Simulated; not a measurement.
**Zn2SeS ([001] superlattice of 2 + 2 monolayers, cell built by hand): band edges, effective masses and transport**

Aim: where do the bands of Zn2SeS ([001] superlattice of 2 + 2 monolayers, cell built by hand) have their extrema, how heavy are electrons and holes, and what Seebeck coefficient follows?

Method: DFT r2SCAN, scalar-relativistic, plane waves, PAW; PAW set soft_1.

The structure was built from a prototype and need not be the compound's stable phase.

### Step 1. The structure

Symmetry: P-4m2, No. 115, tetragonal system. The conventional cell has a = 3.917 Å, b = 3.917 Å, c = 11.080 Å, α = 90.00°, β = 90.00°, γ = 90.00°. Nearest to Zn lie 2 Se at 2.40 Å and 2 S at 2.40 Å. Nearest to Se lie 4 Zn at 2.40 Å. Nearest to Zn lie 4 Se at 2.40 Å. S has 4 Zn at 2.40 Å nearest. Zn has 4 S at 2.40 Å nearest. Farther neighbours and most contacts between anions are not listed.

Coordinates:

```cif
data_structure
_symmetry_space_group_name_H-M 'P 1'
_symmetry_Int_Tables_number 1
_cell_length_a 3.9174
_cell_length_b 3.9174
_cell_length_c 11.0800
_cell_angle_alpha 90.000
_cell_angle_beta 90.000
_cell_angle_gamma 90.000
_cell_volume 170.03
loop_
_atom_site_label
_atom_site_type_symbol
_atom_site_fract_x
_atom_site_fract_y
_atom_site_fract_z
_atom_site_occupancy
Zn1 Zn 0.00000 0.00000 0.75000 1
Se2 Se 0.00000 0.50000 0.87500 1
Zn3 Zn 0.50000 0.50000 0.00000 1
Se4 Se 0.50000 0.00000 0.12500 1
Zn5 Zn 0.00000 0.00000 0.25000 1
S6 S 0.00000 0.50000 0.37500 1
Zn7 Zn 0.50000 0.50000 0.50000 1
S8 S 0.50000 0.00000 0.62500 1
```

### Step 2. A first look on a coarse mesh

A cheap first run: it tells metal from semiconductor and sets the mesh and the occupations of what follows.

Contents of input.yaml:

```yaml
crystal:
  lattice:
    - [3.917372, 0.0, 0.0]
    - [0.0, 3.917372, 0.0]
    - [0.0, 0.0, 11.08]
  atoms:
    - { symbol: Zn, position: [0.0, 0.0, 0.75] }
    - { symbol: Se, position: [0.0, 0.5, 0.875] }
    - { symbol: Zn, position: [0.5, 0.5, 0.0] }
    - { symbol: Se, position: [0.5, 0.0, 0.125] }
    - { symbol: Zn, position: [0.0, 0.0, 0.25] }
    - { symbol: S, position: [0.0, 0.5, 0.375] }
    - { symbol: Zn, position: [0.5, 0.5, 0.5] }
    - { symbol: S, position: [0.5, 0.0, 0.625] }
kpoints:
  mp_grid: { grid: [6, 6, 2] }
hamiltonian:
  xc: r2scan
  pseudopotentials: { kind: paw, paw: { folder: soft_1 } }
scf:
  occupations: { method: gaussian, width: 0.1 }
output:
  forces: true
  stress: true
  eigenvalues: true
```

Command:

```sh
> dft run input.yaml --threads 4 --pin off --max-ram 10240MiB --backend cpu --events-out ev --progress --plain --runs-dir out
```

Numbers of over 12 decimals in the logs are rounded to 6 here.

The log of the run:

```text
Engine: dft, x86_64-unknown-linux-gnu
Pseudopotentials: kind: paw
Pseudopotential: Zn, paw, valence charge 12, recommended cutoff 500 eV (meta_gga), soft_1/Zn.paw
Pseudopotential: Se, paw, valence charge 16, recommended cutoff 500 eV (meta_gga), soft_1/Se.paw
Pseudopotential: S, paw, valence charge 6, recommended cutoff 500 eV (meta_gga), soft_1/S.paw
Functional definition: r2SCAN
  parameter k0 = 0.174
  parameter k1 = 0.065
  parameter a1 = 4.9479
  exchange = r2scan_x(k0 = k0, k1 = k1, a1 = a1)
  correlation = r2scan_c
Crystal: 8 atoms, lattice volume = 170.032 Å³
Basis set: ecut = 500 eV, 4297 PW (Γ), exchange–correlation on 120×120×324 points (64 copies of the dense FFT grid, shifted against one another)
Bands: 56, of which v1, the nominal top of the filled ones, is band 46 counted from 1 (45 counted from 0)
Symmetry: 8 space group operations
Space group: P-4m2 (ITA 115), of the structure as read, at distance tolerance 5.5e-5 Å
k-points: 20 of 72
Non-local potential: Zn, projectors of the file, l = 0: 2, l = 1: 2, l = 2: 3, l = 3: 1
Non-local potential: Se, projectors of the file, l = 0: 2, l = 1: 2, l = 2: 3, l = 3: 1
Non-local potential: S, projectors of the file, l = 0: 2, l = 1: 2, l = 2: 1
PAW form: soft (Blöchl's): semilocal exchange-correlation on the pseudo side does not see the compensation charge
PAW frozen core: Zn, regenerated for the run's functional (the file was generated under x = pbe(κ = 0.804, μ = 0.219515), c = pbe(β = 0.066725))
PAW frozen core: Se, regenerated for the run's functional (the file was generated under x = pbe(κ = 0.804, μ = 0.219515), c = pbe(β = 0.066725))
PAW frozen core: S, regenerated for the run's functional (the file was generated under x = pbe(κ = 0.804, μ = 0.219515), c = pbe(β = 0.066725))
PAW one-centre angular grid: Zn, 590 points (default); XC on 160 Gauss nodes
PAW one-centre angular grid: Se, 590 points (default); XC on 160 Gauss nodes
PAW one-centre angular grid: S, 302 points (default); XC on 160 Gauss nodes
Initial density: superposition of atomic densities (chi_scale 0.1, normalization cell, long waves kept (reshape's long-wave potential 0.48 eV rms))
Initial wavefunctions: pseudopotential atomic-orbital guess
Functional: x = r2scan, c = r2scan; τ floored in thin density (d = 2e-4 eV/Å³)
SCF iter   1: F=—  HF=-26078.950676 eV  |F-HF|=—  |Δ(HF+E_count)|=         —  Δρ=6.67e-2  dr2=5.72e0  dr2_τ=4.18e-2  ethr=3.10e-3  ⟨swp⟩=8.4  Hψ=5422  notcnv=0
preconditioner: auto → Resta (q_TF=auto, 2.463 Å⁻¹)  ε∞=4.9  [insulator: Δε(μ)=1.559 eV  Ē_g=12.265 eV  σ=0.100 eV  W_gap=1.00  n_scr=48 (ndim 8)  ℏωp=24.2 eV  f_vac=0.016  D(μ)=0.00/eV (n_scr^D=0)  ε∞_Penn≈4.9]
SCF iter   2: F=—  HF=-26077.865824 eV  |F-HF|=—  |Δ(HF+E_count)|=    1.08e0  Δρ=1.96e-2  dr2=7.18e-1  dr2_τ=9.94e-3  ethr=3.10e-3  ⟨swp⟩=3.0  Hψ=2154  notcnv=0  defer=76
SCF iter   3: F=—  HF=-26077.751130 eV  |F-HF|=—  |Δ(HF+E_count)|=   1.15e-1  Δρ=1.41e-2  dr2=2.46e-1  dr2_τ=2.39e-3  ethr=7.80e-4  ⟨swp⟩=2.6  Hψ=2031  notcnv=0  defer=64
automatic band count: iteration 3 solves 54 bands in place of 56: the levels show a gap, and the empty bands left out lie too high to hold charge; the band table lists the bands solved (type scf.n_extra_bands for more)
SCF iter   4: F=—  HF=-26077.727321 eV  |F-HF|=—  |Δ(HF+E_count)|=   2.38e-2  Δρ=4.70e-3  dr2=2.78e-2  dr2_τ=2.93e-4  ethr=2.67e-4  ⟨swp⟩=2.4  Hψ=1763  notcnv=0  defer=44
automatic band count: iteration 4 solves 53 bands in place of 54: the levels show a gap, and the empty bands left out lie too high to hold charge; the band table lists the bands solved (type scf.n_extra_bands for more)
SCF iter   5: F=—  HF=-26077.736104 eV  |F-HF|=—  |Δ(HF+E_count)|=   8.78e-3  Δρ=1.07e-3  dr2=1.95e-3  dr2_τ=7.36e-5  ethr=3.03e-5  ⟨swp⟩=2.1  Hψ=1991  notcnv=0  defer=42
SCF iter   6: F=—  HF=-26077.736188 eV  |F-HF|=—  |Δ(HF+E_count)|=   8.38e-5  Δρ=7.37e-4  dr2=4.86e-4  dr2_τ=7.21e-6  ethr=2.12e-6  ⟨swp⟩=2.0  Hψ=1934  notcnv=0  defer=42
SCF iter   7: F=—  HF=-26077.736142 eV  |F-HF|=—  |Δ(HF+E_count)|=   4.60e-5  Δρ=3.28e-4  dr2=1.29e-4  dr2_τ=1.72e-6  ethr=5.28e-7  ⟨swp⟩=2.0  Hψ=1651  notcnv=0  defer=42
SCF iter   8: F=—  HF=-26077.736213 eV  |F-HF|=—  |Δ(HF+E_count)|=   7.11e-5  Δρ=8.93e-5  dr2=1.26e-5  dr2_τ=2.49e-7  ethr=1.40e-7  ⟨swp⟩=2.0  Hψ=1936  notcnv=0  defer=42
SCF iter   9: F=—  HF=-26077.736234 eV  |F-HF|=—  |Δ(HF+E_count)|=   2.13e-5  Δρ=5.13e-5  dr2=2.01e-6  dr2_τ=2.11e-8  ethr=1.37e-8  ⟨swp⟩=2.0  Hψ=1934  notcnv=0  defer=42
SCF iter  10: F=—  HF=-26077.736236 eV  |F-HF|=—  |Δ(HF+E_count)|=   2.13e-6  Δρ=1.26e-5  dr2=1.66e-7  dr2_τ=2.68e-9  ethr=2.18e-9  ⟨swp⟩=2.0  Hψ=1656  notcnv=0  defer=42
SCF iter  11: F=-26077.736236 eV  HF=-26077.736236 eV  |F-HF|=1.48e-7  |Δ(HF+E_count)|=   7.63e-9  Δρ=1.05e-5  dr2=9.84e-8  dr2_τ=1.04e-9  ethr=1.09e-10  ⟨swp⟩=12.1  Hψ=5329  notcnv=0
SCF 1 converged in 11 iterations: F = -26077.736236 eV  dr2 = 9.84e-8
  greatest PAW one-centre occupation: 1.000 electrons in one spin orbital (limit 2), on the Se atom at site 1 (counted from 0), in its partial waves of l = 2
SCF converged after 11 iterations
Free energy (F): -26077.736236 eV
Harris-Foulkes:  -26077.736236 eV  (|F-HF|=1.48e-7)
Internal energy: -26077.736236 eV  (E = F + TS)
E sigma→0 (E₀):  -26077.736236 eV
Fermi energy:    7.000354 eV
--- Per-component energies (eV) ---
  E_band       = -825.217537
  E_kinetic    = 1016.974804
  E_local      = -15501.826390  (includes V_loc(G=0)·N_el)
  E_nonlocal   = 2666.645580
  E_hartree    = 6853.808665
  E_xc         = -608.666280
  E_vxc        = -576.975133  (∫ρ·V_xc dr)
  E_paw        = -13183.120916  (= ΣΔE_a)
  E_vpaw       = -2166.070934  (= ΣTr[D̂ρ^β])
  E_aug_tail   = 0.000280  (compensation charges beyond the density's cutoff)
  E_vtau       = 28.404919  (kinetic-family band-sum trace: ∫τ·v_τ [+ j·A + Jᵃ·Aᵃ] dr)
  E_ewald      = -7317.072457
  E_core_change = -4.479521  (= ΣΔE_core)
  E_smearing   = -0.000000  (= −TS)
  E_closure    = 0.000000  (closes the sum)
  Σ components = -26077.736236   (vs F -26077.736236, Δ=0.00e0)
--- Forces (eV/Å), atoms counted from 1 ---
  atom   1  Zn     0.00000000     0.00000000    -0.73796502
  atom   2  Se    -0.00000000     0.00000000    -0.12436853
  atom   3  Zn    -0.00000000     0.00000000     0.00000000
  atom   4  Se     0.00000000     0.00000000     0.12436853
  atom   5  Zn     0.00000000     0.00000000     0.73796502
  atom   6  S      0.00000000     0.00000000     0.10548830
  atom   7  Zn     0.00000000     0.00000000     0.00000000
  atom   8  S     -0.00000000     0.00000000    -0.10548830
  max |Σ_I F_I| component: 1.11e-16 eV/Å
--- Stress (GPa, compression-positive) ---
       -0.129049       0.000000       0.000000
        0.000000      -0.129049       0.000000
        0.000000       0.000000      -0.218216
  P = ⅓ Tr σ = -0.1588 GPa (-1.588 kbar)
--- Band table (eV; the first three rows and the last of 20) ---
  k-point 0: bands = [... 42 lower, 4.6035, 5.8602, 5.8841, 5.8841, 8.1135, 9.3949, 10.0095, 10.5402, ... 3 higher]
  k-point 1: bands = [... 42 lower, 5.3351, 5.3351, 5.5682, 5.5682, 9.2980, 9.3940, 9.6634, 9.7311, ... 3 higher]
  k-point 2: bands = [... 42 lower, 4.6844, 4.6939, 5.4601, 5.8010, 9.1321, 9.8331, 10.3869, 10.4055, ... 3 higher]
  k-point 19: bands = [... 42 lower, 3.3516, 3.3925, 3.3997, 3.3997, 10.1794, 10.1794, 10.4156, 10.4156, ... 3 higher]
```

The job ended after 36 s (4 threads of Intel Xeon at 2.50GHz (Skylake/Cascade Lake), shared host; peak memory 0.83 GiB; 83 s of CPU time).

In the SCF lines HF is the Harris–Foulkes energy and dr2 the Hartree energy of the density residual, in eV; the loop may stop once dr2 is under the threshold and the program's other checks hold. Hψ counts applications of the Hamiltonian.

Numbers from this step:

```
free energy                         : -26077.7362 eV
pressure                            : -0.1588 GPa
energy per atom                     : -3259.7170 eV
volume per atom                     : 21.25 Å³/atom
VBM k                               : 0, 0, 0
CBM k                               : 0, 0, 0
gap on the ground-state mesh        : 2.229 eV
direct gap on the ground-state mesh : 2.229 eV
```

Force by atom:

```
atom  x (eV/Å)  y (eV/Å)  z (eV/Å)   size
 Zn1     0.000     0.000    -0.738  0.738
 Se2     0.000     0.000    -0.124  0.124
 Zn3     0.000     0.000     0.000  0.000
 Se4     0.000     0.000     0.124  0.124
 Zn5     0.000     0.000     0.738  0.738
  S6     0.000     0.000     0.105  0.105
 Zn7     0.000     0.000     0.000  0.000
  S8     0.000     0.000    -0.105  0.105
```

The cell starts near rest (-0.2 GPa), and the mesh shows a gap of 2.23 eV.

### Step 3. Rough relaxation

The start is far from rest, so a rough relaxation on the coarse mesh comes first.

Changes to input.yaml since step 2:

```diff
@@ -25 +25,6 @@
   eigenvalues: true
+relax:
+  adjacent_minimum: "off"
+  f_tol: 0.05
+  max_steps: 80
+  cell: { stress_tol: 0.5 }
```

The log of the run:

```text
[...]
Crystal: 8 atoms, lattice volume = 170.032 Å³
Basis set: ecut = 500 eV, 4297 PW (Γ), exchange–correlation on 120×120×324 points (64 copies of the dense FFT grid, shifted against one another)
Bands: 56, of which v1, the nominal top of the filled ones, is band 46 counted from 1 (45 counted from 0)
Symmetry: 8 space group operations
[...]
k-points: 20 of 72
[...]
SCF iter   1: F=—  HF=-26078.950676 eV  |F-HF|=—  |Δ(HF+E_count)|=         —  Δρ=6.67e-2  dr2=5.72e0  dr2_τ=4.18e-2  ethr=3.10e-3  ⟨swp⟩=8.4  Hψ=5422  notcnv=0
[...]
SCF iter  12: F=-26077.736236 eV  HF=-26077.736236 eV  |F-HF|=3.31e-9  |Δ(HF+E_count)|=   4.31e-8  Δρ=2.76e-6  dr2=9.81e-9  dr2_τ=1.10e-10  ethr=1.09e-10  ⟨swp⟩=4.9  Hψ=3939  notcnv=0
SCF 1 converged in 12 iterations: F = -26077.736236 eV  dr2 = 9.81e-9
[...]
relax step   1: F+E_penalty+E_count = -26077.73623636 eV  Δ(F+E_penalty+E_count) = +0.000e0 eV  max|allowed force component| = 7.380e-1 eV/Å  Δτ_max = 0.0000 Å  P = -0.159 GPa  Ω = 170.032 Å³  (12 SCF iters, dr2 threshold 1.00e-7 eV, accepted)
Crystal: 8 atoms, lattice volume = 169.756 Å³
Basis set: ecut = 500 eV, 4289 PW (Γ), exchange–correlation on 120×120×324 points (64 copies of the dense FFT grid, shifted against one another)
[...]
iter 1 solved again at ethr=1.14e-4 eV; its pass at ethr=3.10e-3 eV (dr2=1.05e-1 eV) is discarded
[...]
SCF iter   8: F=-26077.855667 eV  HF=-26077.855667 eV  |F-HF|=2.60e-7  |Δ(HF+E_count)|=   2.80e-7  Δρ=1.67e-5  dr2=2.60e-7  dr2_τ=5.35e-9  ethr=8.70e-10  ⟨swp⟩=6.5  Hψ=5554  notcnv=0
SCF 2 converged in 8 iterations: F = -26077.855667 eV  dr2 = 2.60e-7
[...]
relax step   2: F+E_penalty+E_count = -26077.85566696 eV  Δ(F+E_penalty+E_count) = -1.194e-1 eV  max|allowed force component| = 2.265e-1 eV/Å  Δτ_max = 0.1152 Å  P = -0.311 GPa  Ω = 169.756 Å³  energy of the carried Pulay correction = +8.014e-5 eV  (8 SCF iters, dr2 threshold 8.00e-7 eV, accepted)
Crystal: 8 atoms, lattice volume = 168.922 Å³
Basis set: ecut = 500 eV, 4281 PW (Γ), exchange–correlation on 120×120×324 points (64 copies of the dense FFT grid, shifted against one another)
[...]
SCF iter   7: F=-26077.863127 eV  HF=-26077.863127 eV  |F-HF|=7.87e-9  |Δ(HF+E_count)|=   2.66e-7  Δρ=1.14e-5  dr2=1.90e-7  dr2_τ=1.85e-9  ethr=8.70e-10  ⟨swp⟩=7.2  Hψ=5016  notcnv=0
SCF 3 converged in 7 iterations: F = -26077.863127 eV  dr2 = 1.90e-7
relax step   3: F+E_penalty+E_count = -26077.86312695 eV  Δ(F+E_penalty+E_count) = -7.460e-3 eV  max|allowed force component| = 2.166e-2 eV/Å  Δτ_max = 0.0321 Å  P = +0.005 GPa  Ω = 168.922 Å³  energy of the carried Pulay correction = +3.231e-4 eV  (7 SCF iters, dr2 threshold 8.00e-7 eV, accepted)
[...]
SCF iter   4: F=-26077.862805 eV  HF=-26077.862805 eV  |F-HF|=2.08e-9  |Δ(HF+E_count)|=   2.18e-9  Δρ=1.40e-6  dr2=3.67e-9  dr2_τ=4.89e-11  ethr=8.70e-12  ⟨swp⟩=7.8  Hψ=5204  notcnv=0
SCF 4 converged in 4 iterations: F = -26077.862805 eV  dr2 = 3.67e-9
relax step   4: F+E_penalty+E_count = -26077.86280518 eV  Δ(F+E_penalty+E_count) = +3.218e-4 eV  max|allowed force component| = 2.170e-2 eV/Å  Δτ_max = 0.0000 Å  P = +0.002 GPa  Ω = 168.922 Å³  stress off target by 3.20e-2 GPa  SCF on the basis re-selected at this cell (its energy is not comparable with the rows above)  (4 SCF iters)
basis re-selected at this cell: Δ(F+E_penalty+E_count) = +3.218e-4 eV, ΔP = -0.002 GPa vs the last step (what re-selecting the basis moved, of the pressure what is left beyond the Pulay correction that the steps carried, after the strain that the cell walked since its last selection, with what the two solves' SCF thresholds leave and, on support functions, any second-order correction that the steps lacked; it is no m [...]
SCF converged after 4 iterations
Free energy (F): -26077.862805 eV
[...]
Internal energy: -26077.862805 eV  (E = F + TS)
E sigma→0 (E₀):  -26077.862805 eV
Fermi energy:    7.118703 eV
[...]
--- Forces (eV/Å), atoms counted from 1 ---
  atom   1  Zn     0.00000000    -0.00000000    -0.01820317
  atom   2  Se    -0.00000000     0.00000000     0.01794332
  atom   3  Zn     0.00000000    -0.00000000     0.00000000
  atom   4  Se    -0.00000000    -0.00000000    -0.01794332
  atom   5  Zn     0.00000000    -0.00000000     0.01820317
  atom   6  S     -0.00000000    -0.00000000    -0.02169836
  atom   7  Zn     0.00000000    -0.00000000     0.00000000
  atom   8  S     -0.00000000    -0.00000000     0.02169836
  max |Σ_I F_I| component: 6.59e-17 eV/Å
--- Stress (GPa, compression-positive) ---
        0.019494       0.000000       0.000000
        0.000000       0.019494       0.000000
        0.000000       0.000000      -0.031990
  P = ⅓ Tr σ = 0.0023 GPa (0.023 kbar)
--- Band table (eV; the first three rows and the last of 20) ---
  k-point 0: bands = [... 42 lower, 4.7976, 5.9354, 6.0309, 6.0309, 8.2034, 9.4587, 9.9945, 10.6273, ... 6 higher]
  k-point 1: bands = [... 42 lower, 5.3556, 5.3556, 5.7826, 5.7826, 9.3806, 9.5000, 9.7061, 9.8115, ... 6 higher]
  k-point 2: bands = [... 42 lower, 4.9011, 4.9115, 5.5300, 5.9599, 9.2185, 9.8618, 10.4939, 10.5417, ... 6 higher]
  k-point 19: bands = [... 42 lower, 3.4248, 3.4892, 3.6035, 3.6035, 10.2484, 10.2484, 10.5077, 10.5077, ... 6 higher]
--- Relaxed structure (3 steps of the walk, 3 accepted, 1 SCFs on fresh bases) ---
  F+E_penalty+E_count = -26077.86280518 eV   max|allowed force component| = 2.170e-2 eV/Å   (the final SCF, on the basis selected at the relaxed cell)
  cell:  # Å, volume = 168.9217 Å³
    - [3.910327, 0.0, 0]
    - [0.0, 3.910327, 0.0]
    - [0, 0.0, 11.047379]
  atoms:
    - { symbol: Zn, position: [0, 0.0, 0.736708] }
    - { symbol: Se, position: [0, 0.5, 0.868287] }
    - { symbol: Zn, position: [0.5, 0.5, 0] }
    - { symbol: Se, position: [0.5, 0.0, 0.131713] }
    - { symbol: Zn, position: [0, 0.0, 0.263292] }
    - { symbol: S, position: [0, 0.5, 0.381858] }
    - { symbol: Zn, position: [0.5, 0.5, 0.500000] }
    - { symbol: S, position: [0.5, 0.0, 0.618142] }
```

It took 1.8 min on 4 threads; peak memory 0.9 GiB; 4.9 min of CPU time.

Step by step:

```
step  energy less that of the first step (eV)  largest force component (eV/Å)  pressure (GPa)  volume (Å³)
   1                                   0.0000                          0.7380           -0.16       170.03
   2                                  -0.1194                          0.2265           -0.31       169.76
   3                                  -0.1269                          0.0217            0.00       168.92
  4*                                  -0.1266                          0.0217            0.00       168.92
```

Relaxation steps marked * repeat the geometry before them on a plane-wave basis chosen anew for their cell, so energy and pressure can jump there.

The run keeps the 8 symmetry operations that it works with, so distortions that break them were not tested.

```
conventional cell, symmetrised  before   after  change
                         a (Å)   3.917   3.910  -0.2 %
                         b (Å)   3.917   3.910  -0.2 %
                         c (Å)  11.080  11.047  -0.3 %
              volume (Å³/atom)   21.25   21.12  -0.7 %
```

The atoms that moved most (Å, as changes of fractional coordinates times the final cell):

```
atom     dx     dy      dz  length
 Zn1  0.000  0.000  -0.147   0.147
 Zn5  0.000  0.000   0.147   0.147
  S8  0.000  0.000  -0.076   0.076
  S6  0.000  0.000   0.076   0.076
 Se4  0.000  0.000   0.074   0.074
 Se2  0.000  0.000  -0.074   0.074
```

Numbers from this step:

| Property | Result |
| --- | --- |
| free energy | -26077.8628 eV |
| pressure | 0.002333 GPa |
| energy per atom | -3259.7329 eV |
| volume per atom | 21.12 Å³/atom |
| gap on the ground-state mesh | 2.172 eV |
| direct gap on the ground-state mesh | 2.172 eV |

The relaxation ends with a largest force component of 0.022 eV/Å and a pressure of 0.00 GPa.

(Part 1 of 4 ends here.)

[Launcher and loader lines and one remark on files are left out of these logs.]

[Logs are printed without paths, hosts, clocks, repeated set-up lines and the standing remarks that a program may print on its own settings, such as how far it seeks lower states.]

[Hosts, paths, dates, database ids (printed as entryN), source tags and the programs' standing remarks are cut or masked in the printed files.]
